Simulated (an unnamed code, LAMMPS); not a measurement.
# Amorphous ZrO2 at 4.47 g/cm^3 (84 atoms): geometry optimisation, part 4 of 4

Aim: bring amorphous ZrO2 at 4.47 g/cm^3 (84 atoms) to a nearby minimum of the energy and see what moves.

unnamed code; Kohn-Sham DFT, PBE, PAW (set soft_2), plane waves.

The cell: 28 Zr and 56 O. The quench rate of 50 K/ps far exceeds what a furnace or splat quench reaches. The starting topology of bonds comes from the classical model. Only the Γ point is sampled in the main run, in a cell whose shortest periodic width is 11 Å.

So far. Step 4 (Relaxation): The relaxation changed the energy by -39.5 meV/atom, and atoms moved by 0.30 Å r.m.s., 0.74 Å at most. Step 7 (K-mesh 2×2×2): Forces differ from those of the single point at the relaxed geometry by 13 meV/Å r.m.s.; the energy by -0.77 meV/atom and the gap by -0.035 eV. It took 2.2 min and 9 cycles; the reference's time can't be set against it, since the two runs asked for unlike analyses.

## (8) Functional HSE06

HSE06 mixes in a quarter of exact exchange at short range, which counters self-interaction, at a higher cost.

This step: Kohn-Sham DFT, HSE06, PAW (set soft_2), plane waves (unnamed code).

input.yaml

```yaml
crystal:
  lattice:
    - [10.8609, 0.0, 0.0]
    - [0.0, 10.8609, 0.0]
    - [0.0, 0.0, 10.8609]
  atoms:
    [... the 84 atom lines of step 6 ...]
kpoints:
  mp_grid: { grid: [1, 1, 1] }
hamiltonian:
  xc: hse06
scf:
  occupations: { method: fermi_dirac, width: 0.025 }
output:
  forces: true
  stress: true
  populations: true
  dos:
    method: { smearing: { sigma: 0.08 } }
    de: 0.05
    projected: { site_lists: { O: [O], Zr: [Zr] } }
  eigenvalues: true
```

Launch:

```sh
$ dft run input.yaml --threads 4 --pin off --max-ram 8192MiB --backend cpu --events-out ev --progress --plain --runs-dir out
```

Numbers of over 12 decimals in the logs are rounded to 6 here.

Output:

```text
Warning: output.stress: scf.convergence.dr2_threshold = 1e-7 eV (the SCF's general default) is looser than the 1.6e-9 eV advised for a printed stress (1e-10 eV for each atom of the cell: 84, of which 16 are counted). What an SCF threshold leaves in a stress goes as its square root, and in the free energy as the threshold itself, and one threshold admits the most on a small cell: [...]
Warning: output.stress: scf.exx.energy_threshold = 1e-6 eV is looser than the 1.6e-7 eV advised for a stress under a hybrid functional (1e-8 eV for each atom of the cell: 84, of which 16 are counted). Every SCF of the exchange loop can meet its threshold on dr2 while the loop round them stops early: [...]
exact exchange: scf.exx.singularity resolves to wigner_seitz, which cuts the screened interaction at the faces of the exchange supercell's Wigner-Seitz cell, so that each pair interacts once, at the shortest of its separations (the periodic images that this leaves out come, [...]
[...]
Crystal: 84 atoms, lattice volume = 1281.143 Å³
Basis set: ecut = 420 eV, 25173 PW (Γ), exchange–correlation on 150×150×150 points (8 copies of the dense FFT grid, shifted against one another)
Bands: 420, of which v1, the nominal top of the filled ones, is band 336 counted from 1 (335 counted from 0)
Symmetry: 1 space group operations
[...]
k-points: 1
[...]
SCF iter   1: F=—  HF=-149056.043868 eV  |F-HF|=—  |Δ(HF+E_count)|=         —  Δρ=3.56e-3  dr2=1.27e-1  ethr=1.77e-3  ⟨swp⟩=6.0  Hψ=1876  notcnv=0
[...]
SCF iter   4: F=—  HF=-149056.065811 eV  |F-HF|=—  |Δ(HF+E_count)|=   4.75e-3  Δρ=5.43e-4  dr2=3.11e-3  ethr=1.28e-6  ⟨swp⟩=5.0  Hψ=949  notcnv=0  defer=1
SCF iter   5: F=-149056.066212 eV  HF=-149056.066076 eV  |F-HF|=1.36e-4  |Δ(HF+E_count)|=   2.66e-4  Δρ=1.58e-4  dr2=1.61e-4  ethr=4.63e-7  ⟨swp⟩=5.0  Hψ=939  notcnv=0
SCF 1 stopped early in 5 iterations: F = -149056.066212 eV  dr2 = 1.61e-4
[...]
Exchange kernel: α = 0.2500, screened, ω = 0.2079 Å⁻¹, Wigner–Seitz truncation, v(0) = 942.9656 eV·Å³, q-mesh 1×1×1, nearest image of the exchange supercell L = 10.86 Å, pair-density grid 54×54×54, without the augmentation charges, whose exchange is taken in its separable form (sized by the pseudopotential files, [...]
Frozen-core exchange: fock
SCF iter   1: F=—  HF=-149112.714225 eV  |F-HF|=—  |Δ(HF+E_count)|=         —  Δρ=1.32e-2  dr2=3.82e0  ethr=2.40e-7  ⟨swp⟩=11.0  Hψ=2456  notcnv=0
[...]
SCF iter   7: F=—  HF=-149111.912376 eV  |F-HF|=—  |Δ(HF+E_count)|=   5.77e-3  Δρ=2.57e-4  dr2=8.37e-4  ethr=7.35e-8  ⟨swp⟩=4.0  Hψ=1338  notcnv=0
SCF iter   8: F=-149111.912109 eV  HF=-149111.912166 eV  |F-HF|=5.66e-5  |Δ(HF+E_count)|=   2.11e-4  Δρ=6.40e-5  dr2=7.27e-5  ethr=7.35e-8  ⟨swp⟩=3.0  Hψ=960  notcnv=0
SCF 2 stopped early in 8 iterations: F = -149111.912109 eV  dr2 = 7.27e-5
  Residual-converged pass: ⟨swp⟩=4.0  Hψ=1270  notcnv=0  max |occ|·‖R‖ = 5.2e-6 eV (tolerance 6.7e-6 eV)  dr2=7.25e-5  dr2_onsite=2.96e-6  max |Δocc| = 0.0e0
[...]
hybrid outer 1: dexx = +4.695e-1 eV, tail = 3.85e-4 eV
[...]
Frozen-core exchange: fock
SCF iter   1: F=—  HF=-149111.909514 eV  |F-HF|=—  |Δ(HF+E_count)|=         —  Δρ=4.92e-5  dr2=1.87e-5  ethr=2.87e-7  ⟨swp⟩=12.0  Hψ=1260  notcnv=0
[...]
SCF iter   6: F=—  HF=-149111.909522 eV  |F-HF|=—  |Δ(HF+E_count)|=   1.98e-7  Δρ=1.39e-6  dr2=1.51e-8  ethr=4.27e-12 (applied; sched 1.92e-12)  ⟨swp⟩=10.0  Hψ=1408  notcnv=0  defer=3
SCF iter   7: F=-149111.909522 eV  HF=-149111.909522 eV  |F-HF|=5.82e-10  |Δ(HF+E_count)|=   3.90e-9  Δρ=3.64e-7  dr2=2.52e-9  ethr=4.25e-12 (applied; sched 1.92e-12)  ⟨swp⟩=4.0  Hψ=765  notcnv=0  defer=1
SCF 3 converged in 7 iterations: F = -149111.909522 eV  dr2 = 2.52e-9
[...]
hybrid outer 2: dexx = +1.117e-5 eV, tail = 3.98e-8 eV, Δε = 3.36e-3 eV (about 3.68e-5 eV left of the loop's levels), ΔF = 4.43e-3 eV/Å (tail 2.69e-4)
hybrid SCF converged: 2 outer / 15 inner (+5 warm-up), last move |dexx| = 1.12e-5 eV, tail = 3.98e-8 eV
Stability not checked: this state was not tested for a lower state beside it, because the functional holds exact exchange (a hybrid, or Hartree-Fock), whose exchange loop this test does not read (fock_operator; see scf.lower_state_search)
Free energy (F): -149111.909522 eV
Frozen-core exchange: fock
[...]
Internal energy: -149111.909522 eV  (E = F + TS)
E sigma→0 (E₀):  -149111.909522 eV
Fermi energy:    8.146842 eV
[...]
Σ components = -149111.909522   (vs F -149111.909522, Δ=0.00e0)
--- Forces (eV/Å), atoms counted from 1 ---
  atom   1  Zr     0.14686403     0.13924457     0.09713396
  atom   2  Zr     0.08896032    -0.15593260    -0.11984079
  atom   3  Zr    -0.19432810    -0.02692680    -0.00672260
  atom   4  Zr    -0.05356714     0.00646932    -0.17779512
[...]
atom  84  O     -0.14414097     0.06344465    -0.11127003
  max |Σ_I F_I| component: 2.69e-4 eV/Å
--- Stress (GPa, compression-positive) ---
      -11.156610       0.116669       0.102130
        0.116669     -10.077908      -0.626829
        0.102130      -0.626829      -9.689102
  P = ⅓ Tr σ = -10.3079 GPa (-103.079 kbar)
--- Band table (eV) ---
[...]
--- Löwdin populations: 84 sites ---
  site symbol       q [e]
     0     Zr     10.3660
     1     Zr     10.3458
     2     Zr     10.3490
[...]
83      O      6.7832
  spilling = 0.005059 (of n_electrons = 672.000000)
```

The job ended after 4 min (4 threads of Intel Xeon at 2.60GHz (Ice Lake), shared host; peak memory 4.5 GiB; 15 min of CPU time).

The program notes that the exchange threshold is loose for the stress and the SCF threshold is loose for the stress.

Geometry and reference: those of the single point at the relaxed geometry.

Forces differ from those of the single point at the relaxed geometry by 124 meV/Å r.m.s.; the pressure by -4.5 GPa and the gap by +1.5 eV. It took 4 min and 20 cycles; the reference's time can't be set against it, since the two runs asked for unlike analyses.

The run gave:

* free energy: -149111.9095 eV
* free energy per atom: -1775.1418 eV/atom
* SCF cycles: 20
* pressure: -10.31 GPa
* r.m.s. force component: 0.1243 eV/Å
* longest force: 0.4462 eV/Å
* Fermi energy: 8.147 eV
* gap (highest filled to lowest empty level): 5.258 eV
* spilling of the projection: 0.005059

Length of the force by element and coordination:

```
element  coordination  atoms  mean length of the force (eV/Å)  spread   least   most
      O           all     56                            0.197  0.0776  0.0277  0.446
      O             2     13                            0.251  0.0889   0.142  0.446
      O             3     39                            0.180  0.0682  0.0277  0.336
      O             4      4                            0.185  0.0313   0.136  0.223
     Zr           all     28                            0.210  0.0728  0.0698  0.418
     Zr             5     11                            0.220   0.045   0.163  0.311
     Zr             6     15                            0.200   0.088  0.0698  0.418
     Zr             7      2                            0.226  0.0575   0.168  0.283
```

Löwdin charges by element and coordination (they lack the spilled electrons, 0.040 e an atom on average):

```
element  coordination  atoms  mean charge (e)  spread   least    most
      O           all     56           -0.756   0.037  -0.854  -0.689
      O             2     13           -0.710   0.019  -0.741  -0.689
      O             3     39           -0.767  0.0282  -0.854  -0.714
      O             4      4           -0.803  0.0135  -0.817  -0.783
     Zr           all     28             1.63  0.0278    1.58    1.68
     Zr             5     11             1.64  0.0226    1.60    1.67
     Zr             6     15             1.64  0.0263    1.59    1.68
     Zr             7      2             1.58  9.0e-4    1.58    1.58
```

Density of states as counts of states in windows of 1 eV (from the Fermi level), total and the larger projections:

```
from (eV)  to (eV)  total   O p  Zr d
      -10       -8    0.0   0.0   0.0
       -8       -7    6.0   4.2   1.4
       -7       -6   66.8  47.6  16.1
       -6       -5   77.0  58.6  14.9
       -5       -4   77.1  65.1   8.7
       -4       -3   85.0  77.7   4.9
       -3       -2   24.1  22.8   0.8
       -2        2    0.0   0.0   0.0
        2        3   13.5   1.0  11.6
        3        4   64.0   5.8  53.5
        4        5   68.5   9.3  52.5
```

Between -26 and -10 eV lie 112 more states.

The stored curve holds about 448 of the 672 electrons; the rest, give or take the few that broadening carries across the Fermi level, lie in deeper levels below its range.

The levels nearest the highest filled one (over half full), pooled over k-points and spins:

```
level less the highest filled one (eV)  occupation
                                -0.221           2
                                -0.176           2
                                -0.158           2
                                -0.134           2
                               -0.0941           2
                                     0           2
                                  5.26           0
                                  5.36           0
                                  5.45           0
                                  5.54           0
                                  5.56           0
                                  5.58           0
```

## (9) Functional r2SCAN (500 eV)

The meta-GGA r2SCAN uses the kinetic energy density as well as the density and its gradient. Besides, the cutoff goes from 420 to 500 eV.

This step: Kohn-Sham DFT, r2SCAN, PAW (set soft_2), plane waves (unnamed code).

input.yaml: that of step 8 with these lines changed.

```diff
@@ -10,3 +10,3 @@
 hamiltonian:
-  xc: hse06
+  xc: r2scan
 scf:
```

Output:

```text
[...]
Crystal: 84 atoms, lattice volume = 1281.143 Å³
Basis set: ecut = 500 eV, 32531 PW (Γ), exchange–correlation on 320×320×320 points (64 copies of the dense FFT grid, shifted against one another)
Bands: 420, of which v1, the nominal top of the filled ones, is band 336 counted from 1 (335 counted from 0)
Symmetry: 1 space group operations
[...]
k-points: 1
[...]
SCF iter   1: F=—  HF=-149447.438673 eV  |F-HF|=—  |Δ(HF+E_count)|=         —  Δρ=1.40e-2  dr2=3.29e0  dr2_τ=4.67e0  ethr=1.77e-3  ⟨swp⟩=5.0  Hψ=1389  notcnv=0  defer=44
[...]
SCF iter  10: F=—  HF=-149448.180495 eV  |F-HF|=—  |Δ(HF+E_count)|=   3.52e-7  Δρ=2.84e-6  dr2=1.04e-7  dr2_τ=1.17e-8  ethr=1.49e-11  ⟨swp⟩=12.0  Hψ=1943  notcnv=0
SCF iter  11: F=-149448.180495 eV  HF=-149448.180495 eV  |F-HF|=6.52e-9  |Δ(HF+E_count)|=   8.32e-9  Δρ=9.72e-7  dr2=1.44e-8  dr2_τ=1.52e-9  ethr=1.49e-11  ⟨swp⟩=3.0  Hψ=984  notcnv=0
SCF 1 converged in 11 iterations: F = -149448.180495 eV  dr2 = 1.44e-8
[...]
SCF converged after 11 iterations
Free energy (F): -149448.180495 eV
[...]
Internal energy: -149448.180495 eV  (E = F + TS)
E sigma→0 (E₀):  -149448.180495 eV
Fermi energy:    8.295511 eV
[...]
Σ components = -149448.180495   (vs F -149448.180495, Δ=0.00e0)
--- Forces (eV/Å), atoms counted from 1 ---
  atom   1  Zr     0.03407008     0.01688246    -0.00559663
  atom   2  Zr     0.01119858    -0.04227776    -0.00933228
  atom   3  Zr    -0.02209508    -0.02092471    -0.01299743
  atom   4  Zr    -0.00765010    -0.01732516    -0.01105917
[...]
atom  84  O     -0.06843710     0.02732255    -0.05889872
  max |Σ_I F_I| component: 8.44e-5 eV/Å
--- Stress (GPa, compression-positive) ---
       -9.425786       0.106334       0.100667
        0.106333      -8.497220      -0.571577
        0.100667      -0.571577      -8.046579
  P = ⅓ Tr σ = -8.6565 GPa (-86.565 kbar)
--- Band table (eV) ---
[...]
--- Löwdin populations: 84 sites ---
  site symbol       q [e]
     0     Zr     10.4316
     1     Zr     10.4121
     2     Zr     10.4170
[...]
83      O      6.7588
  spilling = 0.004626 (of n_electrons = 672.000000)
```

Elapsed: 34 s, on 4 threads; peak memory 3.5 GiB; 2.2 min of CPU time.

Geometry and reference: those of the single point at the relaxed geometry.

Forces differ from those of the single point at the relaxed geometry by 40 meV/Å r.m.s.; the pressure by -2.9 GPa and the gap by +0.46 eV. It took 34 s and 11 cycles; the reference's time can't be set against it, since the two runs asked for unlike analyses.

## (10) Functional PBEsol

PBEsol restores the gradient expansion of exchange for slowly varying densities and usually gives shorter bonds in solids than PBE.

This step: Kohn-Sham DFT, PBEsol, PAW (set soft_2), plane waves (unnamed code).

input.yaml: that of step 9 with these lines changed.

```diff
@@ -10,3 +10,3 @@
 hamiltonian:
-  xc: r2scan
+  xc: pbesol
 scf:
```

Output:

```text
[...]
Crystal: 84 atoms, lattice volume = 1281.143 Å³
Basis set: ecut = 420 eV, 25173 PW (Γ), exchange–correlation on 150×150×150 points (8 copies of the dense FFT grid, shifted against one another)
Bands: 420, of which v1, the nominal top of the filled ones, is band 336 counted from 1 (335 counted from 0)
Symmetry: 1 space group operations
[...]
k-points: 1
[...]
SCF iter   1: F=—  HF=-147139.322281 eV  |F-HF|=—  |Δ(HF+E_count)|=         —  Δρ=1.44e-2  dr2=2.29e0  ethr=1.77e-3  ⟨swp⟩=5.0  Hψ=1517  notcnv=0  defer=45
[...]
SCF iter  10: F=—  HF=-147138.822886 eV  |F-HF|=—  |Δ(HF+E_count)|=   1.06e-6  Δρ=6.11e-6  dr2=4.72e-7  ethr=9.91e-11  ⟨swp⟩=2.0  Hψ=568  notcnv=0  defer=76
SCF iter  11: F=-147138.822886 eV  HF=-147138.822886 eV  |F-HF|=3.07e-8  |Δ(HF+E_count)|=   6.79e-8  Δρ=1.22e-6  dr2=2.48e-8  ethr=1.49e-11  ⟨swp⟩=10.0  Hψ=1919  notcnv=0
SCF 1 converged in 11 iterations: F = -147138.822886 eV  dr2 = 2.48e-8
[...]
SCF converged after 11 iterations
Free energy (F): -147138.822886 eV
[...]
Internal energy: -147138.822886 eV  (E = F + TS)
E sigma→0 (E₀):  -147138.822886 eV
Fermi energy:    8.238020 eV
[...]
Σ components = -147138.822886   (vs F -147138.822886, Δ=0.00e0)
--- Forces (eV/Å), atoms counted from 1 ---
  atom   1  Zr     0.00756865     0.07805519     0.07034751
  atom   2  Zr     0.00239065    -0.06515815    -0.00751648
  atom   3  Zr    -0.03628440     0.10338974     0.06122849
  atom   4  Zr     0.01621432    -0.05265131    -0.10548543
[...]
atom  84  O     -0.05796793     0.03693073    -0.05549919
  max |Σ_I F_I| component: 7.78e-5 eV/Å
--- Stress (GPa, compression-positive) ---
      -10.855688       0.069449       0.085283
        0.069449     -10.030735      -0.560721
        0.085283      -0.560721      -9.601024
  P = ⅓ Tr σ = -10.1625 GPa (-101.625 kbar)
--- Band table (eV) ---
[...]
--- Löwdin populations: 84 sites ---
  site symbol       q [e]
     0     Zr     10.5544
     1     Zr     10.5373
     2     Zr     10.5387
[...]
83      O      6.6943
  spilling = 0.004610 (of n_electrons = 672.000000)
```

It took 14 s on 4 threads; peak memory 1.8 GiB; 51 s of CPU time.

Geometry and reference: those of the single point at the relaxed geometry.

Forces differ from those of the single point at the relaxed geometry by 71 meV/Å r.m.s.; the pressure by -4.4 GPa and the gap by -0.048 eV.

## (11) All settings compared

Differences are against the single point at the relaxed geometry (Kohn-Sham DFT, PBE, PAW (set soft_2), plane waves), whose r.m.s. force component is 0.00517 eV/Å. Energies are set beside the reference only for runs with its functional, potentials and electron count. Times are for 4 threads of Intel Xeon at 2.60GHz (Ice Lake), shared host. The reference's time includes grids, which some other runs skip.

```
                       run  Δ force, r.m.s. (meV/Å)  Δ energy (meV/atom)  Δ pressure (GPa)  Δ gap (eV)  cycles     time  host memory (GiB)
                 reference                        -                    -                 -           -       9     13 s                1.8
              k-mesh 2×2×2                     12.6               -0.767           -0.0076     -0.0353       9  2.2 min                6.3
          functional HSE06                      124                    -             -4.51        1.52      20    4 min                4.5
functional r2SCAN (500 eV)                     40.2                    -             -2.86       0.456      11     34 s                3.5
         functional PBEsol                     70.6                    -             -4.37     -0.0483      11     14 s                1.8
```

## (12) Summary of results

```
energy change in the relaxation                  : -39.47 meV/atom
r.m.s. displacement                              : 0.304 Å
largest displacement                             : 0.742 Å
free energy per atom                             : -1774.4765 eV/atom
pressure                                         : -5.794 GPa
r.m.s. force component                           : 0.00517 eV/Å
gap (highest filled to lowest empty level) : 3.741 eV
wall time of the 7 DFT runs                      : 9.1 min
```

Relaxation lowers the energy by 39.5 meV/atom and moves atoms by 0.30 Å r.m.s.; the r.m.s. force component goes from 0.51 to 0.0052 eV/Å. By the final cutoffs 7 of 164 bonded pairs parted and 2 joined. First to last step the energy falls by 3.315 eV; the largest move, 0.74 Å, is that of O35. The O-Zr bonds go from 2.179 Å (spread 0.111) to 2.155 Å (spread 0.166), and their number from 164 to 159. By these cutoffs 70 % of O atoms have 3 and 54 % of Zr atoms have 6 bonded neighbours. Between filled and empty levels lie 3.74 eV (at Γ alone); a semilocal functional tends to put such gaps too low. In a disordered cell it changes from sample to sample, and tail or defect levels can set it.

Among the changes of functional, dispersion, potentials or spin set against this reference, functional HSE06 moves the forces most, by 124 meV/Å r.m.s. The gap changes by +1.52 eV with HSE06.

**Limits.** The starting topology of bonds comes from the classical model; in DFT 7 of its 164 bonded pairs passed out of the cutoffs and 2 came within them. The pressure of -5.8 GPa shows the cell to be stretched for this functional.

[Logs are printed without paths, hosts, clocks, repeated set-up lines and the standing remarks that a program may print on its own settings, such as how far it seeks lower states.]

[Hosts, paths, dates, database ids (printed as entryN), source tags and the programs' standing remarks are cut or masked in the printed files.]
